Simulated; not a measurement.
**Band gap of GaN (honeycomb monolayer) from density functionals to GW**

Aim: the gap of GaN (honeycomb monolayer) at several levels of theory on one structure, with the time that each takes.

Method: density functionals, hybrids and G0W0, plane waves, PAW.

### 1. Starting point

The cell holds 2 atoms: 1 Ga and 1 N. Its edges and angles: a = 3.179 Å, b = 3.179 Å, c = 23.200 Å, α = 90.0°, β = 90.0°, γ = 120.0°. Vacuum lies along c.

The structure was relaxed with PBEsol-D3(BJ). The runs that relaxed it are not among those shown. The Coulomb interaction is cut off across the vacuum.

### 2. PBEsol on the 9×9×1 mesh

Levels along a band path, at the cheap level, show where the edges lie and whether the meshes to come will hold them.

This step: DFT, PBEsol, plane waves, PAW; PAW set soft_1.

Input file input.yaml:

```yaml
crystal:
  lattice:
    - [3.1787519589, 0.0, 0.0]
    - [-1.5893759795, 2.7528799488, 0.0]
    - [0.0, 0.0, 23.2]
  atoms:
    - { symbol: Ga, position: [0.3333333333, 0.6666666667, 0.5] }
    - { symbol: "N", position: [0.6666666667, 0.3333333333, 0.5] }
  periodic: [true, true, false]
kpoints:
  mp_grid: { grid: [9, 9, 1] }
  band_path:
    path:
      - [0, 0, 0]
      - [0.5, 0, 0]
      - [0.3333333333333, 0.3333333333333, 0]
      - [0, 0, 0]
    npoints: 10
hamiltonian:
  xc: pbesol
  pseudopotentials: { kind: paw, paw: { folder: soft_1 }, xc_functional: pbe }
scf:
  occupations: { method: fermi_dirac, width: 0.02 }
  n_extra_bands: 4
output:
  eigenvalues: true
  write_density: true
  write_potential: true
  elf: true
  volumetric_format: npy
```

Run with:

```console
$ dft run input.yaml --threads 8 --pin off --max-ram 17510MiB --backend cpu --events-out ev --progress --plain --runs-dir out
```

Numbers of over 12 decimals in the logs are rounded to 6 here.

The program printed:

```text
scf.n_extra_bands = 4 over 9 filled bands (N_el = 18.0): the run solves 13 bands
Engine: dft, aarch64-unknown-linux-gnu
Pseudopotentials: kind: paw
Pseudopotential: Ga, paw, valence charge 13, recommended cutoff 420 eV (normal), soft_1/Ga.paw
Pseudopotential: N, paw, valence charge 5, recommended cutoff 420 eV (normal), soft_1/N.paw
Functional definition: PBEsol
  exchange = pbesol_x
  correlation = pbesol_c
Crystal: 2 atoms, lattice volume = 203.017 Å³
Basis set: ecut = 420 eV, 3989 PW (Γ)
Bands: 13, of which v1, the nominal top of the filled ones, is band 9 counted from 1 (8 counted from 0)
Symmetry: 12 space group operations
Space group: P-6m2 (ITA 187), of the structure as read, at distance tolerance 5.9e-5 Å
k-points: 12 of 81 (time reversal used)
Non-local potential: Ga, projectors of the file, l = 0: 2, l = 1: 2, l = 2: 3, l = 3: 1
Non-local potential: N, projectors of the file, l = 0: 2, l = 1: 2, l = 2: 1
PAW form: soft (Blöchl's): semilocal exchange-correlation on the pseudo side does not see the compensation charge
PAW frozen core: Ga, regenerated for the run's functional, and the local potential with it (the file was generated under x = pbe(κ = 0.804, μ = 0.219515), c = pbe(β = 0.066725))
PAW frozen core: N, regenerated for the run's functional, and the local potential with it (the file was generated under x = pbe(κ = 0.804, μ = 0.219515), c = pbe(β = 0.066725))
PAW one-centre angular grid: Ga, 590 points (default); XC on 64 Gauss nodes
PAW one-centre angular grid: N, 110 points (default); XC on 64 Gauss nodes
Initial density: superposition of atomic densities (neutral atoms: chi_scale 0, normalization atom)
Initial wavefunctions: pseudopotential atomic-orbital guess
Functional: x = pbesol(κ = 0.804, μ = 0.123457), c = pbesol(β = 0.046)
SCF iter   1: F=—  HF=-4124.590751 eV  |F-HF|=—  |Δ(HF+E_count)|=         —  Δρ=5.95e-2  dr2=9.37e0  ethr=3.10e-3  ⟨swp⟩=8.6  Hψ=1300  notcnv=0
preconditioner: auto → none  [insulator: Δε(μ)=4.419 eV  Ē_g=17.059 eV  σ=0.020 eV  W_gap=1.00  n_scr=12 (ndim 8)  ℏωp=11.1 eV  f_vac=0.785  D(μ)=0.00/eV (n_scr^D=0)  ε∞_Penn≈1.4]
SCF iter   2: F=—  HF=-4122.863819 eV  |F-HF|=—  |Δ(HF+E_count)|=    1.73e0  Δρ=4.50e-2  dr2=3.49e0  ethr=3.10e-3  ⟨swp⟩=4.0  Hψ=525  notcnv=0
SCF iter   3: F=—  HF=-4121.976904 eV  |F-HF|=—  |Δ(HF+E_count)|=   8.87e-1  Δρ=9.50e-3  dr2=1.07e-1  ethr=3.10e-3  ⟨swp⟩=2.9  Hψ=455  notcnv=0
SCF iter   4: F=—  HF=-4121.974026 eV  |F-HF|=—  |Δ(HF+E_count)|=   2.88e-3  Δρ=3.47e-3  dr2=1.93e-2  ethr=5.95e-4  ⟨swp⟩=4.3  Hψ=398  notcnv=0
SCF iter   5: F=—  HF=-4121.962522 eV  |F-HF|=—  |Δ(HF+E_count)|=   1.15e-2  Δρ=1.14e-3  dr2=3.47e-3  ethr=1.07e-4  ⟨swp⟩=3.3  Hψ=427  notcnv=0
SCF iter   6: F=—  HF=-4121.961451 eV  |F-HF|=—  |Δ(HF+E_count)|=   1.07e-3  Δρ=4.47e-4  dr2=3.70e-4  ethr=1.93e-5  ⟨swp⟩=3.2  Hψ=274  notcnv=0
SCF iter   7: F=—  HF=-4121.961375 eV  |F-HF|=—  |Δ(HF+E_count)|=   7.60e-5  Δρ=7.99e-5  dr2=1.35e-5  ethr=2.06e-6  ⟨swp⟩=2.9  Hψ=331  notcnv=0
SCF iter   8: F=—  HF=-4121.961359 eV  |F-HF|=—  |Δ(HF+E_count)|=   1.57e-5  Δρ=1.28e-5  dr2=2.50e-7  ethr=7.50e-8  ⟨swp⟩=3.4  Hψ=341  notcnv=0
SCF iter   9: F=-4121.961359 eV  HF=-4121.961359 eV  |F-HF|=1.39e-8  |Δ(HF+E_count)|=   8.12e-8  Δρ=2.55e-6  dr2=9.81e-9  ethr=5.56e-10  ⟨swp⟩=6.7  Hψ=873  notcnv=0
SCF 1 converged in 9 iterations: F = -4121.961359 eV  dr2 = 9.81e-9
[...]
NSCF: frozen V_eff on 31 k-points
WARN: The output density's exchange-correlation potential varies sharply where the density is thin. Do not read a vacuum level from v_tot or v_xc, or from such a field of the output density. On a cell that repeats whose density bears no net charge and no dipole along the vacuum's axis use v_es (v_loc + v_h of the components); under efield.dipole_correction with no amplitude use v_es + v_field, which holds any externa [...]
SCF converged after 9 iterations
Free energy (F): -4121.961359 eV
Harris-Foulkes:  -4121.961359 eV  (|F-HF|=1.39e-8)
Internal energy: -4121.961359 eV  (E = F + TS)
E sigma→0 (E₀):  -4121.961359 eV
Fermi energy:    -4.206346 eV
--- Per-component energies (eV) ---
  E_band       = -270.907151
  E_kinetic    = 238.879631
  E_local      = -19141.703546  (includes V_loc(G=0)·N_el)
  E_nonlocal   = -54.953807
  E_hartree    = 9624.014114
  E_xc         = -120.341810
  E_vxc        = -129.189359  (∫ρ·V_xc dr)
  E_paw        = -2077.967780  (= ΣΔE_a)
  E_vpaw       = -431.972039  (= ΣTr[D̂ρ^β])
  E_aug_tail   = 0.000615  (compensation charges beyond the density's cutoff)
  E_ewald      = 7409.220146
  E_core_change = 0.891078  (= ΣΔE_core)
  E_smearing   = -0.000000  (= −TS)
  E_closure    = -0.000000  (closes the sum)
  Σ components = -4121.961359   (vs F -4121.961359, Δ=0.00e0)
--- Band table (eV; the first three rows and the last of 12) ---
  k-point 0: bands = [... 5 lower, -17.7846, -8.0811, -5.6261, -5.6261, -3.0368, -0.4600 (-0.4647°), -0.0707, 0.6363]
  k-point 1: bands = [... 5 lower, -17.7211, -7.8796, -6.6348, -5.8847, -2.3399, -0.2922 (-0.2953°), 0.2345, 0.8314]
  k-point 2: bands = [... 5 lower, -17.5103, -8.4376, -7.3140, -6.4825, -1.3023, 0.0543 (0.0539°), 1.0131, 1.3815]
  k-point 11: bands = [... 5 lower, -16.1978, -11.0186, -9.7959, -5.3898, -0.2625, 2.2331, 3.5368, 4.0700]
  ° read free of the cell's end (the report's vacuum.weakly_bound_levels)
```

The job ended after 1.5 s (8 threads of Arm Neoverse V1, shared host; peak memory 0.5 GiB; 9.3 s of CPU time).

In the SCF lines HF is the Harris–Foulkes energy and dr2 the Hartree energy of the density residual, in eV; the loop may stop once dr2 is under the threshold and the program's other checks hold. Hψ counts applications of the Hamiltonian.

This step gave:

```yaml
filled_bands: 9
gap: 2.353 eV
valence_top_at: K
conduction_bottom_at: Γ
least_direct_gap: 2.589 eV
cell_height: 23.2 Å
thickness_between_outer_atoms: 0 Å
ionisation_potential_top_face: 5.390 eV
electron_affinity_top_face: 3.037 eV
```

The gap is indirect, with the least direct gap 0.24 eV higher.

### 3. PBEsol+SOC on the 9×9×1 mesh

Spin-orbit coupling can split or shift the edges; a non-collinear run measures by how much.

This step: DFT, PBEsol with spin-orbit coupling, plane waves, PAW; PAW set soft_1.

Input file input.yaml:

```yaml
crystal:
  lattice:
    - [3.1787519589, 0.0, 0.0]
    - [-1.5893759795, 2.7528799488, 0.0]
    - [0.0, 0.0, 23.2]
  atoms:
    - { symbol: Ga, position: [0.3333333333, 0.6666666667, 0.5] }
    - { symbol: "N", position: [0.6666666667, 0.3333333333, 0.5] }
  periodic: [true, true, false]
kpoints:
  mp_grid: { grid: [9, 9, 1] }
  band_path:
    path: [[0.0, 0.0, 0.0], [0.5, 0.0, 0.0], [0.3333333333, 0.3333333333, 0.0]]
    npoints: 1
hamiltonian:
  xc: pbesol
  pseudopotentials: { kind: paw_fr, paw: { folder: soft_1 }, xc_functional: pbe }
scf:
  occupations: { method: fixed }
  n_extra_bands: 8
magnetization:
  noncollinear: true
  spin_orbit: true
output:
  eigenvalues: true
```

The program printed:

```text
[...]
non-collinear run that drives no moment, with spin-orbit: no starting moment large enough to seed its density (crystal.atoms[].spin), no starting occupations that ask for one, no magnetisation constraint and no magnetic field, so the semilocal B_xc is pinned to zero
Crystal: 2 atoms, lattice volume = 203.017 Å³
Basis set: ecut = 420 eV, 3989 PW (Γ)
Bands: 26, of which v1, the nominal top of the filled ones, is band 18 counted from 1 (17 counted from 0)
Symmetry: 12 space group operations + 12 with time reversal
[...]
k-points: 12 of 81 (time reversal used)
Projection manifold: j_resolved (fully-relativistic pseudo-atomic orbitals)
[...]
Magnetization: |M| = 0.0000 μB,  M = (+0.0000, +0.0000, +0.0000) μB
Absolute magnetization: 0.0000 μB (∫|m|)
  site 0: m = (+0.0000, +0.0000, +0.0000) μB, |m| = 0.0000 μB  (R = 0.76 Å)
  site 1: m = (+0.0000, +0.0000, +0.0000) μB, |m| = 0.0000 μB  (R = 0.76 Å)
Free energy (F): -4122.037790 eV
[...]
Internal energy: -4122.037790 eV  (E = F + TS)
E sigma→0 (E₀):  -4122.037790 eV
Fermi energy:    -5.385930 eV
[...]
--- Band table (eV; the first three rows and the last of 12) ---
  k-point 0: bands = [... 14 lower, -5.6319, -5.6319, -5.6210, -5.6210, -3.0365, -3.0365, -0.4600 (-0.4648°), -0.4600 (-0.4648°), ... 4 higher]
  k-point 1: bands = [... 14 lower, -6.6350, -6.6350, -5.8849, -5.8849, -2.3399, -2.3399, -0.2923 (-0.2954°), -0.2923 (-0.2954°), ... 4 higher]
  k-point 2: bands = [... 14 lower, -7.3147, -7.3147, -6.4828, -6.4828, -1.3024, -1.3024, 0.0540 (0.0536°), 0.0540 (0.0536°), ... 4 higher]
  k-point 11: bands = [... 14 lower, -9.8298, -9.7641, -5.3936, -5.3859, -0.2651, -0.2639, 2.2290, 2.2374, ... 4 higher]
  ° read free of the cell's end (the report's vacuum.weakly_bound_levels)
[key lines of the parts left out:]
SCF converged after 8 iterations
```

It took 4 s on 8 threads; peak memory 1.1 GiB; 27 s of CPU time.

This step gave:

```
gap                             : 2.349 eV
valence top at                  : K
conduction bottom at            : Γ
least direct gap                : 2.585 eV
cell height                     : 23.2 Å
thickness between outer atoms   : 0 Å
ionisation potential (top face) : 5.386 eV
electron affinity (top face)    : 3.036 eV
```

The gap is that of PBEsol.

### 4. HSE06 on the 6×6×1 mesh

HSE06 mixes in a quarter of exact exchange at short range. Exchange couples all pairs of k points, which makes a full band path dear, so levels are read on the mesh and at chosen points.

This step: DFT, HSE06, plane waves, PAW; PAW set soft_1.

input.yaml, the sections that differ from step 3:

```yaml
kpoints:
  mp_grid: { grid: [6, 6, 1] }
  band_path:
    path: [[0.0, 0.0, 0.0], [0.5, 0.0, 0.0], [0.3333333333, 0.3333333333, 0.0]]
    npoints: 1
hamiltonian:
  xc: hse06
  pseudopotentials: { kind: paw, paw: { folder: soft_1 } }
scf:
  occupations: { method: fixed }
  n_extra_bands: 4
# crystal, output: as in step 3
# magnetization: removed
```

The program printed:

```text
[...]
davidson cushion auto → on  (no smearing: the cushion is to keep the highest requested band from converging to the state above it; pin scf.eigensolver.cushion to override)
Crystal: 2 atoms, lattice volume = 203.017 Å³
Basis set: ecut = 420 eV, 3989 PW (Γ)
Bands: 13, of which v1, the nominal top of the filled ones, is band 9 counted from 1 (8 counted from 0)
[... 1 set-up line as in the run before ...]
[...]
k-points: 7 of 36 (time reversal used)
[...]
--- Band table (eV; the first three rows and the last of 7) ---
  k-point 0: bands = [... 5 lower, -20.1853, -8.8214, -6.1772, -6.1772, -2.4142, -0.3258, 0.0772, 0.7360]
  k-point 1: bands = [... 5 lower, -19.9823, -8.3454, -8.1220, -6.7384, -1.2754, 0.1016, 0.7503, 1.1962]
  k-point 2: bands = [... 5 lower, -19.3259, -11.0206, -7.7136, -7.1655, 0.2684, 0.5929, 2.2108, 2.4309]
  k-point 6: bands = [... 5 lower, -18.3701, -11.8128, -10.5644, -5.9915, 0.5153, 3.2977, 4.0483, 4.8342]
  the weakly bound empty levels are not read free of the cell's end (exact_exchange)
[key lines of the parts left out:]
Free energy (F): -4167.601817 eV
Fermi energy:    -5.991466 eV
```

The job ended after 15 s (8 threads; peak memory 2.1 GiB).

This step gave:

| Quantity | Value |
| --- | --- |
| gap | 3.577 eV |
| valence top at | K |
| conduction bottom at | Γ |
| least direct gap | 3.763 eV |
| ionisation potential (top face) | 5.991 eV |
| electron affinity (top face) | 2.414 eV |

The gap stands +1.22 eV against PBEsol.

### 5. G0W0@PBEsol, 6×6×1 mesh, 299 empty bands, screening to 75 eV, PAW set soft_1 files

Now the one-shot GW correction: screening in the RPA, then the self-energy of the levels asked for. This step takes PAW set soft_1 files.

This step: G0W0 on PBEsol, plane waves, PAW; PAW set soft_1.

Input file input.yaml:

```yaml
crystal:
  lattice:
    - [3.1787519589, 0.0, 0.0]
    - [-1.5893759795, 2.7528799488, 0.0]
    - [0.0, 0.0, 23.2]
  atoms:
    - { symbol: Ga, position: [0.3333333333, 0.6666666667, 0.5] }
    - { symbol: "N", position: [0.6666666667, 0.3333333333, 0.5] }
  periodic: [true, true, false]
kpoints:
  mp_grid: { grid: [6, 6, 1] }
hamiltonian:
  xc: pbesol
  pseudopotentials: { kind: paw, paw: { folder: soft_1 }, xc_functional: pbe }
scf:
  occupations: { method: fixed }
  convergence: { dr2_threshold: 1.0e-10 }
gw:
  n_empty_bands: 299
  ecut_chi: 75.0
  qp_bands: [v2, c2]
  qp_kpoints: band_edges
  screening: { model: contour_deformation }
```

The program printed:

```text
[...]
Crystal: 2 atoms, lattice volume = 203.017 Å³
Basis set: ecut = 420 eV, 3989 PW (Γ)
Bands: 13, of which v1, the nominal top of the filled ones, is band 9 counted from 1 (8 counted from 0)
[... 1 set-up line as in the run before ...]
[...]
k-points: 7 of 36 (time reversal used)
[...]
5    11      1.0178    -8.4638    -3.7140   -13.4760  0.7723     2.3785     2.3158  root
     6     8     -9.7909   -20.2172     3.7763   -15.3927  0.7035   -10.8893   -10.8391  root
     6     9     -5.3850   -21.1702     3.0440   -17.1578  0.7388    -6.3808    -6.3534  root
     6    10     -0.2609    -5.3374    -3.5377    -9.9259  0.7941     0.8222     0.7899  root
     6    11      2.2372    -9.4475    -4.4126   -15.3048  0.7358     3.7943     3.6818  root ?
[key lines of the parts left out:]
SCF converged after 10 iterations
Free energy (F): -4121.957647 eV
Fermi energy:    -5.385036 eV
```

Wall time 35 s (8 threads); peak memory 2.9 GiB; 4.3 min of CPU time.

Numbers from this step:

| Property | Result |
| --- | --- |
| bands summed | 308 |
| plane waves in the screening matrix | 297 |
| G0W0 gap on the mesh | 4.410 eV |
| k of the valence top | 0.3333, 0.3333, 0 |
| k of the conduction bottom | 0, 0, 0 |
| starting gap on the mesh | 2.351 eV |
| least direct G0W0 gap on the computed points | 4.646 eV |

The gap on the mesh goes from 2.35 eV to 4.41 eV, a correction of +2.06 eV. Between the two edge states, bare exchange in place of the xc potential would open the gap by 7.95 eV, and correlation takes back 5.89 eV.

### 6. Gap and cost by level

Times are wall times on 8 threads of Arm Neoverse V1, shared host, good to a factor of about two. G0W0 rows are gaps on the mesh, lowered by the amount that the mesh misses the start's edges, a rough step that assumes the same correction there, and left as they are where G0W0 moved an edge. Each GW time includes its own self-consistent start, and the row with a band path holds that path's cost.

```csv
level,mesh,"empty bands, cutoff",gap (eV),least direct gap (eV),time
PBEsol,9×9×1,-,2.35,2.59,1.5 s
PBEsol+SOC,9×9×1,-,2.35,2.58,4 s
HSE06,6×6×1,-,3.58,3.76,15 s
G0W0@PBEsol,6×6×1,"299, 75 eV",4.41,-,35 s
```

### 7. Summary of results

| Quantity | Value |
| --- | --- |
| PBEsol | 2.35 eV |
| PBEsol+SOC | 2.35 eV |
| HSE06 | 3.58 eV |
| G0W0@PBEsol | 4.41 eV (308 bands) |
| how G0W0 is read | gap on the mesh, lowered by the amount that the mesh misses the start's edges, a rough step that assumes the same correction there |
| known limits | not at the basis limit; coarse mesh for a sheet; no spin-orbit coupling |

In words: No functional comes within 0.25 eV of G0W0@PBEsol. Of the functionals, HSE06 lies nearest G0W0@PBEsol (−0.83 eV), at 0.42 times its time. Spin-orbit coupling changes the PBEsol gap by −0.004 eV; only rows marked SOC hold it. Bands and cutoff are finite, so the gap is not at the basis limit. The miss can reach some tenths of an eV and take either sign; the mesh is an error of its own. The mesh in the plane is coarse for a sheet; gap and any exciton binding can still move on denser ones.

[Paths, hosts, dates, memory and timing lines, banners, echoed tables and standing remarks are left out of the program output.]

[Logs are printed without paths, hosts, clocks, repeated set-up lines and the standing remarks that a program may print on its own settings, such as how far it seeks lower states.]

[Runs of the session that timed out or met a known fault of the program may be left out.]

[Cells called generated may have been cut or substituted from an entry of the Crystallography Open Database or the Materials Project.]

[Hosts, paths, dates, database ids (printed as entryN), source tags and the programs' standing remarks are cut or masked in the printed files.]
